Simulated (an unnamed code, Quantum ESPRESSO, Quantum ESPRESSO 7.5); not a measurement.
**Rh(100), 5 layers, one monolayer of N on hollow sites: vacuum level and surface dipole**

Aim: the work function of each face of Rh(100), 5 layers, one monolayer of N on hollow sites, and how it moves with functional, pseudopotentials and boundary condition.

Program: Quantum ESPRESSO 7.5. Level of theory: plane-wave DFT, PBE, GBRV ultrasoft pseudopotentials (geometry and cross-check by the unnamed code with PAW datasets; geometry under PBE). Results are calculated unless marked as measured.

## Step 1: Starting point

The cell holds 6 atoms: 5 Rh and 1 N. Its edges and angles: a = 2.687 Å, b = 2.687 Å, c = 26.600 Å, α = 90.0°, β = 90.0°, γ = 90.0°. It derives from Rh. Vacuum lies along c.

## Step 2: Geometry from the unnamed code

The geometry comes first, from a plane-wave PAW code, so that the later runs on this slab share one structure.

Input file input.yaml:

```yaml
crystal:
  lattice:
    - [2.6870057685, 0.0, 0.0]
    - [0.0, 2.6870057685, 0.0]
    - [0.0, 0.0, 26.6]
  atoms:
    - { symbol: Rh, position: [0.0, 0.0, 0.3120300752] }
    - { symbol: Rh, position: [0.5, 0.5, 0.3834586466] }
    - { symbol: Rh, position: [0.0, 0.0, 0.454887218] }
    - { symbol: Rh, position: [0.5, 0.5, 0.5263157895] }
    - { symbol: Rh, position: [0.0, 0.0, 0.5977443609] }
    - { symbol: "N", position: [0.5, 0.5, 0.6339382128] }
kpoints:
  mp_grid: { grid: [10, 10, 1] }
hamiltonian:
  xc: pbe
scf:
  occupations: { method: fermi_dirac, width: 0.1 }
  convergence: { dr2_threshold: 1.0e-08 }
efield:
  axis: 3
  dipole_correction: true
  ramp_position: 0.97
  ramp_width: 0.04
relax:
  f_tol: 0.01
  constraints: [{ sites: [0, 1, 2] }]
output:
  write_potential: true
  write_density: true
  volumetric_format: npy
```

Run with:

```console
$ dft run input.yaml --threads 4 --pin off --max-ram 8192MiB --backend cpu --events-out ev --progress --plain --runs-dir out
```

Numbers of over 12 decimals in the logs are rounded to 6 here.

The log of the run:

```text
Engine: dft, aarch64-unknown-linux-gnu
Pseudopotentials: kind: paw
Pseudopotential: Rh, paw, valence charge 17, recommended cutoff 420 eV (normal), Rh.paw
Pseudopotential: N, paw, valence charge 5, recommended cutoff 420 eV (normal), N.paw
Functional definition: PBE
  parameter kappa = 0.804
  parameter beta = 0.066725
  exchange = pbe_x(kappa = kappa, mu = beta*pi^2/3)
  correlation = pbe_c(beta = beta)
Crystal: 6 atoms, lattice volume = 192.052 Å³
Basis set: ecut = 420 eV, 3797 PW (Γ), exchange–correlation on 36×36×360 points (8 copies of the dense FFT grid, shifted against one another)
Bands: 54, of which v1, the nominal top of the filled ones, is band 45 counted from 1 (44 counted from 0)
Symmetry: 8 space group operations
Space group: P4mm (ITA 99), of the structure as read, at distance tolerance 5.8e-5 Å
k-points: 21 of 100
Non-local potential: Rh, projectors of the file, l = 0: 3, l = 1: 2, l = 2: 2, l = 3: 1
Non-local potential: N, projectors of the file, l = 0: 2, l = 1: 2, l = 2: 1
PAW form: soft (Blöchl's): semilocal exchange-correlation on the pseudo side does not see the compensation charge
PAW one-centre angular grid: Rh, 590 points (default); XC on 64 Gauss nodes
PAW one-centre angular grid: N, 110 points (default); XC on 64 Gauss nodes
Initial density: superposition of atomic densities (neutral atoms: chi_scale 0, normalization atom), corrected by the library's trained network
Initial wavefunctions: pseudopotential atomic-orbital guess
Functional: x = pbe(κ = 0.804, μ = 0.219515), c = pbe(β = 0.066725)
SCF iter   1: F=—  HF=-32395.286961 eV  |F-HF|=—  |Δ(HF+E_count)|=         —  Δρ=1.91e-2  dr2=1.35e1  ethr=1.77e-3  p=-0.027 e·Å  D=-2.56e-2 V/Å  ΔV_dip=0.68 eV  dr2_dipole=6.21e0  V_vac-E_F(+/−)=5.60/4.92 eV  ⟨swp⟩=8.2  Hψ=5166  notcnv=0  defer=3
efield: sawtooth ramp at fractional position 0.9700 (set: `efield.ramp_position`, or a place that a band, a saddle search or an elastic batch's reference lends), width 0.0400; the density the first Hamiltonian is built on has a dipole p = -0.027 e·Å; the dipole correction subtracts the counter field D = -2.56e-2 V/Å, which shifts the + side's vacuum level by +0.68 eV against the − side's; the planar-averaged density in the ramp window peaks in size at 1.3e-5 e/Å³
preconditioner: auto → LDOS  [metal: Δε(μ)=0.022 eV  Ē_g=5.980 eV  σ=0.100 eV  W_gap=0.05  n_scr=40 (ndim 8)  ℏωp=18.9 eV  f_vac=0.570  D(μ)=8.44/eV (n_scr^D=74)  β→1.0]
SCF iter   2: F=—  HF=-32395.165830 eV  |F-HF|=—  |Δ(HF+E_count)|=   1.21e-1  Δρ=5.74e-3  dr2=1.06e-1  ethr=1.77e-3  p=-0.057 e·Å  D=-5.36e-2 V/Å  ΔV_dip=1.42 eV  dr2_dipole=6.06e-3  V_vac-E_F(+/−)=6.48/5.06 eV  ⟨swp⟩=2.3  Hψ=1496  notcnv=0  defer=5
SCF iter   3: F=—  HF=-32395.172314 eV  |F-HF|=—  |Δ(HF+E_count)|=   6.48e-3  Δρ=3.53e-3  dr2=3.74e-2  ethr=1.18e-4  p=-0.052 e·Å  D=-4.87e-2 V/Å  ΔV_dip=1.30 eV  dr2_dipole=1.78e-4  V_vac-E_F(+/−)=6.30/5.01 eV  ⟨swp⟩=3.3  Hψ=2463  notcnv=0  defer=5
SCF iter   4: F=—  HF=-32395.164807 eV  |F-HF|=—  |Δ(HF+E_count)|=   7.51e-3  Δρ=5.76e-4  dr2=3.08e-3  ethr=4.15e-5  p=-0.053 e·Å  D=-4.97e-2 V/Å  ΔV_dip=1.32 eV  dr2_dipole=7.81e-4  V_vac-E_F(+/−)=6.37/5.05 eV  ⟨swp⟩=2.1  Hψ=1737  notcnv=0  defer=5
SCF iter   5: F=—  HF=-32395.165280 eV  |F-HF|=—  |Δ(HF+E_count)|=   4.73e-4  Δρ=2.41e-4  dr2=3.01e-4  ethr=3.43e-6  p=-0.053 e·Å  D=-4.97e-2 V/Å  ΔV_dip=1.32 eV  dr2_dipole=4.94e-5  V_vac-E_F(+/−)=6.38/5.06 eV  ⟨swp⟩=2.0  Hψ=1675  notcnv=0  defer=5
SCF iter   6: F=—  HF=-32395.165385 eV  |F-HF|=—  |Δ(HF+E_count)|=   1.05e-4  Δρ=9.46e-5  dr2=3.74e-5  ethr=3.35e-7  p=-0.053 e·Å  D=-4.96e-2 V/Å  ΔV_dip=1.32 eV  dr2_dipole=2.11e-6  V_vac-E_F(+/−)=6.38/5.06 eV  ⟨swp⟩=1.5  Hψ=1277  notcnv=0  defer=5
SCF iter   7: F=—  HF=-32395.165021 eV  |F-HF|=—  |Δ(HF+E_count)|=   3.64e-4  Δρ=2.51e-5  dr2=1.78e-6  ethr=4.15e-8  p=-0.053 e·Å  D=-4.95e-2 V/Å  ΔV_dip=1.32 eV  dr2_dipole=4.00e-8  V_vac-E_F(+/−)=6.38/5.07 eV  ⟨swp⟩=2.1  Hψ=1580  notcnv=0  defer=5
SCF iter   8: F=—  HF=-32395.165031 eV  |F-HF|=—  |Δ(HF+E_count)|=   9.77e-6  Δρ=8.82e-6  dr2=2.98e-7  ethr=1.98e-9  p=-0.052 e·Å  D=-4.94e-2 V/Å  ΔV_dip=1.31 eV  dr2_dipole=3.32e-8  V_vac-E_F(+/−)=6.38/5.07 eV  ⟨swp⟩=2.8  Hψ=2273  notcnv=0  defer=5
SCF iter   9: F=—  HF=-32395.165031 eV  |F-HF|=—  |Δ(HF+E_count)|=   3.64e-7  Δρ=4.00e-6  dr2=6.31e-8  ethr=3.31e-10  p=-0.052 e·Å  D=-4.94e-2 V/Å  ΔV_dip=1.31 eV  dr2_dipole=1.75e-8  V_vac-E_F(+/−)=6.38/5.07 eV  ⟨swp⟩=2.6  Hψ=1942  notcnv=0  defer=5
SCF iter  10: F=-32395.165031 eV  HF=-32395.165031 eV  |F-HF|=1.62e-8  |Δ(HF+E_count)|=   8.00e-8  Δρ=1.23e-6  dr2=6.30e-9  ethr=1.11e-11  p=-0.052 e·Å  D=-4.94e-2 V/Å  ΔV_dip=1.31 eV  dr2_dipole=1.60e-10  V_vac-E_F(+/−)=6.38/5.07 eV  ⟨swp⟩=8.8  Hψ=9044  notcnv=0
SCF 1 converged in 10 iterations: F = -32395.165031 eV  dr2 = 6.30e-9
  greatest PAW one-centre occupation: 1.000 electrons in one spin orbital (limit 2), on the Rh atom at site 4 (counted from 0), in its partial waves of l = 0
relax step   1: F+E_penalty+E_count = -32395.16503135 eV  Δ(F+E_penalty+E_count) = +0.000e0 eV  max|allowed force component| = 2.421e0 eV/Å  Δτ_max = 0.0000 Å  (10 SCF iters, accepted)
Initial density: handed on by an earlier stage of this run
Initial wavefunctions: those handed on with the density
iter 1 solved again at ethr=1.68e-3 eV; its pass at ethr=3.10e-3 eV (dr2=1.52e0 eV) is discarded
SCF iter   1: F=—  HF=-32395.432175 eV  |F-HF|=—  |Δ(HF+E_count)|=         —  Δρ=1.64e-2  dr2=1.49e0  ethr=1.68e-3  p=-0.052 e·Å  D=-4.94e-2 V/Å  ΔV_dip=1.31 eV  dr2_dipole=5.65e-1  V_vac-E_F(+/−)=6.34/5.03 eV  ⟨swp⟩=1.4  Hψ=4485  notcnv=0  defer=3
efield: sawtooth ramp at fractional position 0.9700 (set: `efield.ramp_position`, or a place that a band, a saddle search or an elastic batch's reference lends), width 0.0400; the density the first Hamiltonian is built on has a dipole p = -0.052 e·Å; the dipole correction subtracts the counter field D = -4.94e-2 V/Å, which shifts the + side's vacuum level by +1.31 eV against the − side's; the planar-averaged density in the ramp window peaks in size at 6.1e-6 e/Å³
preconditioner: auto → LDOS  [metal: Δε(μ)=0.008 eV  Ē_g=5.966 eV  σ=0.100 eV  W_gap=0.02  n_scr=40 (ndim 8)  ℏωp=18.9 eV  f_vac=0.563  D(μ)=8.09/eV (n_scr^D=74)  β→1.0]
SCF iter   2: F=—  HF=-32395.422443 eV  |F-HF|=—  |Δ(HF+E_count)|=   9.73e-3  Δρ=1.07e-2  dr2=2.05e-1  ethr=1.66e-3  p=-0.048 e·Å  D=-4.54e-2 V/Å  ΔV_dip=1.21 eV  dr2_dipole=1.32e-2  V_vac-E_F(+/−)=6.29/5.08 eV  ⟨swp⟩=2.4  Hψ=2123  notcnv=0  defer=3
[...]
SCF iter   5: F=—  HF=-32395.404247 eV  |F-HF|=—  |Δ(HF+E_count)|=   2.66e-5  Δρ=1.32e-4  dr2=6.79e-5  ethr=3.55e-7  p=-0.043 e·Å  D=-4.04e-2 V/Å  ΔV_dip=1.07 eV  dr2_dipole=5.68e-6  V_vac-E_F(+/−)=6.15/5.08 eV  ⟨swp⟩=2.0  Hψ=1470  notcnv=0  defer=5
SCF iter   6: F=—  HF=-32395.403884 eV  |F-HF|=—  |Δ(HF+E_count)|=   3.63e-4  Δρ=2.97e-5  dr2=3.00e-6  ethr=7.54e-8  p=-0.043 e·Å  D=-4.04e-2 V/Å  ΔV_dip=1.07 eV  dr2_dipole=5.79e-8  V_vac-E_F(+/−)=6.15/5.08 eV  ⟨swp⟩=2.0  Hψ=1614  notcnv=0  defer=5
SCF iter   7: F=—  HF=-32395.403886 eV  |F-HF|=—  |Δ(HF+E_count)|=   1.67e-6  Δρ=9.77e-6  dr2=4.26e-7  ethr=3.33e-9  p=-0.043 e·Å  D=-4.04e-2 V/Å  ΔV_dip=1.07 eV  dr2_dipole=2.31e-9  V_vac-E_F(+/−)=6.15/5.08 eV  ⟨swp⟩=2.3  Hψ=1856  notcnv=0  defer=5
SCF iter   8: F=—  HF=-32395.403887 eV  |F-HF|=—  |Δ(HF+E_count)|=   6.36e-7  Δρ=3.04e-6  dr2=3.13e-8  ethr=4.74e-10  p=-0.043 e·Å  D=-4.04e-2 V/Å  ΔV_dip=1.07 eV  dr2_dipole=6.58e-9  V_vac-E_F(+/−)=6.15/5.08 eV  ⟨swp⟩=2.0  Hψ=1822  notcnv=0  defer=5
SCF iter   9: F=-32395.403887 eV  HF=-32395.403887 eV  |F-HF|=5.95e-8  |Δ(HF+E_count)|=   6.84e-8  Δρ=1.43e-6  dr2=5.23e-9  ethr=1.11e-11  p=-0.043 e·Å  D=-4.04e-2 V/Å  ΔV_dip=1.07 eV  dr2_dipole=1.43e-9  V_vac-E_F(+/−)=6.15/5.08 eV  ⟨swp⟩=10.6  Hψ=8520  notcnv=0
SCF 3 converged in 9 iterations: F = -32395.403887 eV  dr2 = 5.23e-9
relax step   3: F+E_penalty+E_count = -32395.40388682 eV  Δ(F+E_penalty+E_count) = -2.375e-2 eV  max|allowed force component| = 5.263e-2 eV/Å  Δτ_max = 0.0545 Å  (9 SCF iters, accepted)
SCF iter   1: F=—  HF=-32395.405153 eV  |F-HF|=—  |Δ(HF+E_count)|=         —  Δρ=1.33e-3  dr2=3.15e-3  ethr=5.14e-5  p=-0.043 e·Å  D=-4.04e-2 V/Å  ΔV_dip=1.07 eV  dr2_dipole=2.23e-4  V_vac-E_F(+/−)=6.15/5.07 eV  ⟨swp⟩=2.0  Hψ=2201  notcnv=0  defer=5
efield: sawtooth ramp at fractional position 0.9700 (set: `efield.ramp_position`, or a place that a band, a saddle search or an elastic batch's reference lends), width 0.0400; the density the first Hamiltonian is built on has a dipole p = -0.043 e·Å; the dipole correction subtracts the counter field D = -4.04e-2 V/Å, which shifts the + side's vacuum level by +1.07 eV against the − side's; the planar-averaged density in the ramp window peaks in size at 7.3e-6 e/Å³
preconditioner: auto → LDOS  [metal: Δε(μ)=0.004 eV  Ē_g=6.002 eV  σ=0.100 eV  W_gap=0.01  n_scr=40 (ndim 8)  ℏωp=18.9 eV  f_vac=0.563  D(μ)=8.12/eV (n_scr^D=74)  β→1.0]
SCF iter   2: F=—  HF=-32395.404887 eV  |F-HF|=—  |Δ(HF+E_count)|=   2.67e-4  Δρ=7.91e-4  dr2=1.06e-3  ethr=3.50e-6  p=-0.044 e·Å  D=-4.12e-2 V/Å  ΔV_dip=1.10 eV  dr2_dipole=4.80e-5  V_vac-E_F(+/−)=6.17/5.07 eV  ⟨swp⟩=2.7  Hψ=2226  notcnv=0  defer=5
SCF iter   3: F=—  HF=-32395.404709 eV  |F-HF|=—  |Δ(HF+E_count)|=   1.78e-4  Δρ=1.36e-4  dr2=6.75e-5  ethr=1.17e-6  p=-0.043 e·Å  D=-4.09e-2 V/Å  ΔV_dip=1.09 eV  dr2_dipole=4.87e-7  V_vac-E_F(+/−)=6.16/5.08 eV  ⟨swp⟩=2.5  Hψ=2009  notcnv=0  defer=5
SCF iter   4: F=—  HF=-32395.404333 eV  |F-HF|=—  |Δ(HF+E_count)|=   3.76e-4  Δρ=4.86e-5  dr2=7.22e-6  ethr=7.50e-8  p=-0.043 e·Å  D=-4.08e-2 V/Å  ΔV_dip=1.09 eV  dr2_dipole=2.53e-7  V_vac-E_F(+/−)=6.16/5.08 eV  ⟨swp⟩=3.0  Hψ=2176  notcnv=0  defer=5
SCF iter   5: F=—  HF=-32395.404329 eV  |F-HF|=—  |Δ(HF+E_count)|=   3.53e-6  Δρ=1.91e-5  dr2=1.15e-6  ethr=8.02e-9  p=-0.043 e·Å  D=-4.08e-2 V/Å  ΔV_dip=1.09 eV  dr2_dipole=2.58e-7  V_vac-E_F(+/−)=6.16/5.08 eV  ⟨swp⟩=2.1  Hψ=1681  notcnv=0  defer=5
SCF iter   6: F=—  HF=-32395.404330 eV  |F-HF|=—  |Δ(HF+E_count)|=   6.64e-7  Δρ=5.02e-6  dr2=1.58e-7  ethr=1.28e-9  p=-0.043 e·Å  D=-4.08e-2 V/Å  ΔV_dip=1.09 eV  dr2_dipole=2.09e-8  V_vac-E_F(+/−)=6.16/5.08 eV  ⟨swp⟩=2.0  Hψ=1675  notcnv=0  defer=5
SCF iter   7: F=—  HF=-32395.404330 eV  |F-HF|=—  |Δ(HF+E_count)|=   1.46e-7  Δρ=2.23e-6  dr2=1.20e-8  ethr=1.76e-10  p=-0.043 e·Å  D=-4.08e-2 V/Å  ΔV_dip=1.09 eV  dr2_dipole=1.22e-10  V_vac-E_F(+/−)=6.16/5.08 eV  ⟨swp⟩=2.3  Hψ=1771  notcnv=0  defer=5
SCF iter   8: F=-32395.404330 eV  HF=-32395.404330 eV  |F-HF|=1.78e-8  |Δ(HF+E_count)|=   3.21e-8  Δρ=7.75e-7  dr2=2.01e-9  ethr=1.11e-11  p=-0.043 e·Å  D=-4.08e-2 V/Å  ΔV_dip=1.09 eV  dr2_dipole=4.09e-14  V_vac-E_F(+/−)=6.16/5.08 eV  ⟨swp⟩=10.0  Hψ=8015  notcnv=0
SCF 4 converged in 8 iterations: F = -32395.404330 eV  dr2 = 2.01e-9
relax step   4: F+E_penalty+E_count = -32395.40432992 eV  Δ(F+E_penalty+E_count) = -4.431e-4 eV  max|allowed force component| = 6.712e-3 eV/Å  Δτ_max = 0.0146 Å  (8 SCF iters, accepted)
NSCF: frozen V_eff on 21 k-points
the band table was solved once a step of the walk had ended and its energy, with any forces and stress, was formed, with the checks that follow a solve (5397 applications of the Hamiltonian). They found nothing against the state; the energy, forces and stress were not computed again (output.eigenvalues in the input reference)
WARN: The output density's exchange-correlation potential varies sharply where the density is thin. Do not read a vacuum level from v_tot or v_xc, or from such a field of the output density. On a cell that repeats whose density bears no net charge and no dipole along the vacuum's axis use v_es (v_loc + v_h of the components); under efield.dipole_correction with no amplitude use v_es + v_field, which holds any externa [...]
SCF converged after 8 iterations
Free energy (F): -32395.404330 eV
Harris-Foulkes:  -32395.404330 eV  (|F-HF|=1.78e-8)
Internal energy: -32395.137065 eV  (E = F + TS)
E sigma→0 (E₀):  -32395.270698 eV
Entropy (-TS):   -0.267265 eV (-44.544 meV/atom)
Fermi energy:    4.958337 eV
Dipole field:    D = -0.040813 V/Å  (p = -0.043317 e·Å, saw-weighted, corrected)
Work function:   Φ+ = 6.1609 eV   Φ− = 5.0753 eV
Levels:          The Fermi level and band energies are counted from a zero that moves with the ramp; work functions are not
--- Per-component energies (eV) ---
  E_band       = -1919.357366
  E_kinetic    = 2990.036698
  E_local      = -180705.500867  (includes V_loc(G=0)·N_el)
  E_nonlocal   = 1822.421592
  E_hartree    = 88407.504232
  E_xc         = -1165.892640
  E_vxc        = -1464.157073  (∫ρ·V_xc dr)
  E_paw        = -18061.835358  (= ΣΔE_a)
  E_vpaw       = -1374.913187  (= ΣTr[D̂ρ^β])
  E_aug_tail   = 0.004429  (compensation charges beyond the density's cutoff)
  E_efield     = 0.000884  (sawtooth field / dipole correction)
  E_vefield    = -2.253284  (∫n·V_field dr)
  E_ewald      = 74318.123965
  E_smearing   = -0.267265  (= −TS)
  E_closure    = -0.000000  (closes the sum)
  Σ components = -32395.404330   (vs F -32395.404330, Δ=0.00e0)
--- Forces (eV/Å), atoms counted from 1 ---
  atom   1  Rh    -0.00000000     0.00000000     0.25498517
  atom   2  Rh     0.00000000     0.00000000    -0.47341634
  atom   3  Rh     0.00000000     0.00000000     0.21268015
  atom   4  Rh     0.00000000     0.00000000     0.00671197
  atom   5  Rh    -0.00000000     0.00000000    -0.00581257
  atom   6  N     -0.00000000     0.00000000     0.00487250
  max |Σ_I F_I| component: 2.09e-5 eV/Å
--- Band table (eV; the first three rows and the last of 21) ---
  k-point 0: bands = [... 41 lower, 4.1821, 4.5165, 4.5165, 4.7376, 4.8453, 5.2939, 5.5302, 5.5302, ... 5 higher]
  k-point 1: bands = [... 41 lower, 4.0329, 4.1651, 4.2233, 4.7230, 4.9897, 5.0137, 5.4046, 5.4970, ... 5 higher]
  k-point 2: bands = [... 41 lower, 3.8110, 4.0017, 4.0597, 4.5428, 4.7446, 4.8873, 5.3783, 5.4156, ... 5 higher]
  k-point 20: bands = [... 41 lower, 5.2603, 5.6828, 5.6828, 5.9323, 5.9762, 6.2622, 6.5040, 7.7932, ... 5 higher]
--- Relaxed structure (4 steps of the walk, 4 accepted, 0 SCFs on fresh bases) ---
  F+E_penalty+E_count = -32395.40432992 eV   max|allowed force component| = 6.712e-3 eV/Å
  atoms:
    - { symbol: Rh, position: [0.0, 0.0, 0.312030] }
    - { symbol: Rh, position: [0.5, 0.5, 0.3834586466] }
    - { symbol: Rh, position: [0.0, 0.0, 0.454887218] }
    - { symbol: Rh, position: [0.5, 0.5, 0.526507] }
    - { symbol: Rh, position: [0, 0.0, 0.607444] }
    - { symbol: N, position: [0.5, 0.5, 0.637850] }
```

Run time: 27 s. Hardware: 4 threads of Arm Neoverse V1, shared host; peak memory 0.57 GiB; 1.7 min of CPU time.

Relaxation path:

```tsv
step	energy less that of the first step (eV)	largest force component (eV/Å)
1	0.0000	2.4207
2	-0.2151	0.6888
3	-0.2389	0.0526
4	-0.2393	0.0067
```

The atoms that moved most (Å):

```tsv
atom	dx	dy	dz	length
Rh5	0.000	0.000	0.258	0.258
N6	0.000	0.000	0.104	0.104
Rh4	0.000	0.000	0.005	0.005
```

The relaxed structure:

```xyz
6
Lattice="2.6870 0.0000 0.0000 0.0000 2.6870 0.0000 0.0000 0.0000 26.6000" Properties=species:S:1:pos:R:3
Rh    0.0000    0.0000    8.3000
Rh    1.3435    1.3435   10.2000
Rh    0.0000    0.0000   12.1000
Rh    1.3435    1.3435   14.0051
Rh    0.0000    0.0000   16.1580
N     1.3435    1.3435   16.9668
```

The relaxation lowers the energy by 40 meV an atom. Held were the atoms numbered 1, 2 and 3; the forces quoted are those on the free ones.

Numbers from this step:

| Property | Result |
| --- | --- |
| free energy | -32395.4043 eV |
| energy at zero smearing | -32395.2707 eV |
| smearing term TS | 0.2673 eV |
| Fermi energy | 4.958 eV |
| symmetry operations | 8 |
| work function of the upper face | 6.161 eV |
| work function of the lower face | 5.075 eV |
| dipole along the normal | -0.04332 e·Å |

(Part 1 of 5 ends here.)

[Logs are printed without paths, hosts, clocks, repeated set-up lines and the standing remarks that a program may print on its own settings, such as how far it seeks lower states.]

[Hosts, paths, dates, database ids (printed as entryN), source tags and the programs' standing remarks are cut or masked in the printed files.]

[Maps of the electrostatic potential energy from the unnamed code leave out the sawtooth potential of an applied field or a dipole correction, so their vacuum need not be flat; planar profiles and work functions include it.]
